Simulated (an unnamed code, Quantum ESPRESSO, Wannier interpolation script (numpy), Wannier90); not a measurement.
# free-standing square Nb monolayer, spacing 2.603 A: Hall conductivities by two programs, part 2 of 2

Aim: run one cell of free-standing square Nb monolayer, spacing 2.603 A through two programs and see how far the Hall conductivities agree.

unnamed code, and Quantum ESPRESSO with Wannier90; PBE, plane waves, spinors with spin–orbit coupling; Wannier interpolation.

So far. Step 4 (Interpolation on dense meshes): On the meshes from coarse to fine the spin Hall component z:xy at 300 K reads -0.124, -0.122 and -0.123 (hbar/e) e²/h. The last step changes it by under 1 %, so at the Fermi energy the sum has settled for this model. Step 5 (The state with spin–orbit coupling, Quantum ESPRESSO): The moments are lost.

### 9. Sums over the zone

Level of this step: Wannier interpolation of PBE plane-wave DFT on spinors with spin-orbit coupling, PseudoDojo norm-conserving fully relativistic potentials; rigid bands, intrinsic parts; majority spin along the axis (Wannier interpolation script (numpy)).

The same sums are made on Wannier90's model.

A script takes Wannier90's subspace and gauge as they are, with no iterations of its own, and reads the exact spin matrices. Pairs of states closer than 0.02 eV are damped in the spin and orbital sums (the key broadening serves the optics alone). Meshes are rounded to multiples of the Wannier mesh, and the results are averaged over the point group, which imposes its zeros and equalities. The cell holds 14.0 Å along the normal, vacuum included. Logs give S/cm of that cell; tables and results give the sheet's conductance, and components with a current or field along the normal have no meaning. The axis is that of the majority spin, which the programs print as a positive magnetization.

Contents of berry.in:

```
seed = w
model = wannier90
reduce_mesh = true
fermi_energy = -0.02768
temperature = 300
threads = 2
electrons = 5
meshes = 65 65 1  135 135 1  200 200 1
outer_window = -4.39 28.25
frozen_window = -4.39 2.97
broadening = 0.05
```

The run is started by

```console
python berry.py berry.in
```

Log:

```text
Wannier interpolation of Berry-phase quantities

 bands 81, functions 18, k-points 25 (5 5 1), neighbours 6
 states in the outer window: 62 to 80; frozen: 8 to 12
 subspace: Omega_I = 22.1262 A^2 [...]; least singular value of the projections 2.73e-02; [...]; share on the trial orbitals 0.9260
 total spread 36.8778 A^2
   n      centre (A)                     spread (A^2)
   1    0.0000    0.0000    7.0000     2.8624
   2    0.0000    0.0000    7.0000     2.8624
   3    0.0000    0.0000    7.0000     2.9349
   4    0.0000    0.0000    7.0000     2.9350
   5    0.0000    0.0000    7.0000     3.2477
   6    0.0000    0.0000    7.0000     3.2477
[...]
sums are averaged over 32 operations of the point group (16 with time reversal)
 Fermi level of the model for 5 electrons at 300 K: -0.0988 eV (-71 meV from the typed one)
 model ready after 2 s

 anomalous Hall conductivity at the Fermi level (S/cm)
   mesh            T = 0: yz          zx          xy    |  T: yz          zx          xy       seconds   points summed
   65   65    1          0.0         0.0         0.0  |         0.0         0.0         0.0       1.7      4225
  135  135    1          0.0         0.0         0.0  |         0.0         0.0         0.0       1.4      2625
  200  200    1          0.0         0.0         0.0  |         0.0         0.0         0.0       3.8      5775
 mesh 65 65 1: spin Hall z:xy x:yz y:zx     -38.0      10.7       9.1; orbital    1257.0    -417.0     858.3; Nernst   0.000   0.000   0.000
 mesh 135 135 1: spin Hall z:xy x:yz y:zx     -38.0      10.8       9.1; orbital    1256.8    -417.2     861.0; Nernst   0.000   0.000   0.000
 mesh 200 200 1: spin Hall z:xy x:yz y:zx     -37.9      10.8       9.1; orbital    1256.6    -417.3     860.6; Nernst   0.000   0.000   0.000
 largest part removed by the averaging on the shifted mesh 65 65 1 (noise of model and mesh): ahc 0, shc 0, ohc 3

 at the Fermi level, T = 300 K: states below 5.000, density of states 1.675 /eV a cell
[...]
plasma energies xx yy zz (eV):    4.982    4.982    0.000
[...]
spin Hall conductivity ((hbar/e) S/cm); rows current, columns field
   x         0.0        0.0        0.0
             0.0        0.0       10.8
             0.0       -9.1        0.0
   y         0.0        0.0      -10.8
             0.0        0.0        0.0
             9.1        0.0        0.0
   z         0.0      -37.9        0.0
            37.9        0.0        0.0
             0.0        0.0        0.0
 orbital (atom-centred) Hall conductivity ((hbar/e) S/cm); rows current, columns field
   x         0.0        0.0        0.0
             0.0        0.0     -417.3
             0.0     -860.6        0.0
   y         0.0        0.0      417.3
             0.0        0.0        0.0
           860.6        0.0        0.0
   z         0.0     1256.6        0.0
         -1256.6        0.0        0.0
             0.0        0.0        0.0
[...]
done after 9 s
```

It took 9.3 s on 2 threads of Intel Xeon at 2.70GHz, shared host; peak memory 0.13 GiB; 15 s of CPU time.

Counting electrons on the dense mesh moves the Fermi energy by -71 meV from the typed one; the mesh and smearing of the self-consistent run and the miss of the model all enter. All sums of the script use the moved value.

The model follows the run's bands within 1.5 eV of the Fermi energy to 31 meV r.m.s. and 81 meV at worst, inside the 50 and 400 meV that were set as limits.

On the meshes from coarse to fine the spin Hall component z:xy at 300 K reads -0.137, -0.137 and -0.137 (hbar/e) e²/h. The last step changes it by under 1 %, so at the Fermi energy the sum has settled for this model.

### 10. Side by side

Potentials: norm-conserving in the unnamed code, norm-conserving in Quantum ESPRESSO (the same PseudoDojo files). Cutoffs 890 and 952.4 eV, self-consistent meshes 8×8×1 and 8×8×1, smearing 0.05 and 0.05 eV.

```csv
quantity,unnamed code,Quantum ESPRESSO
spin Hall conductivity ((hbar/e) e²/h),-0.123,-0.137
"miss along the path near the Fermi energy, r.m.s. (eV)",0.02805,0.0307
```

The runs together. Table of spin Hall conductivity by shift of the Fermi energy, zero at the neutral filling; values in (hbar/e) e²/h:

```csv
shift of the Fermi energy (eV),unnamed code,Quantum ESPRESSO
-1.50,0.048,0.026
-1.35,0.021,0.045
-1.20,-0.015,0.048
-1.05,-0.056,-0.049
-0.95,-0.077,-0.077
-0.80,-0.127,-0.126
-0.65,-0.341,-0.463
-0.50,-1.12,-0.807
-0.35,-0.199,-0.37
-0.20,-0.001,-0.009
-0.05,-0.107,-0.121
0.00,-0.123,-0.137
0.05,-0.117,-0.13
0.20,-0.088,-0.098
0.35,-0.068,-0.08
0.50,-0.047,-0.075
0.65,0.047,-0.085
0.80,0.078,-0.094
0.95,-0.093,-0.083
1.05,-0.334,-0.086
1.20,-0.522,-0.356
1.35,-0.248,-0.483
1.50,-0.104,-0.332
```

### 11. A check by hand

The log gives -37.9 (ħ/e) × S/cm for a cell 14.00 Å high. A sheet's conductance is that value times the height: -37.9 S/cm × 14.00×10⁻⁸ cm = -0.531×10⁻⁵ S. One quantum is e²/h = 3.874×10⁻⁵ S, so the sheet carries -0.137 (ħ/e) × e²/h, whatever the vacuum.

### 12. Results

```yaml
spin_hall_conductivity_dft: -0.123 (hbar/e) e²/h
spin_hall_conductivity_quantum_espresso: -0.137 (hbar/e) e²/h
```

What this shows: The spin Hall conductivities, -0.123 and -0.137, differ by 10 % of the larger. Over the scan the two curves (z:xy) lie furthest apart at a shift of 1.40 eV (-0.268 against -0.861), which is 53 % of the larger curve's peak. Both models are summed by one script on like meshes, so this tests the states and the Wannier functions, not the sum. The spin operators differ too: projected for the unnamed code, exact for Quantum ESPRESSO. The orbital Hall values in the logs, 4.42 and 4.54, use the same shells but different trial orbitals. Only the intrinsic part is computed; wherever there are carriers, scattering adds side-jump and skew parts of either sign. The typed moments were lost or fell under 0.15 μB, so the values are those of a state taken as non-magnetic. The atoms were not relaxed.

[Logs and program files are shortened in this print: banners, set-up blocks, solver, clock and traceback lines can be left out without a mark of their own.]

[Logs are printed without paths, hosts, clocks, repeated set-up lines and the standing remarks that a program may print on its own settings, such as how far it seeks lower states.]

[Hosts, paths, dates, database ids (printed as entryN), source tags and the programs' standing remarks are cut or masked in the printed files.]

[Where a cell is said to come from a database of computed structures, the database is the Materials Project.]

[Lattice constants of own cells that a recipe calls measured were typed without a cited source.]

[This study's Quantum ESPRESSO runs used version 7.5.]
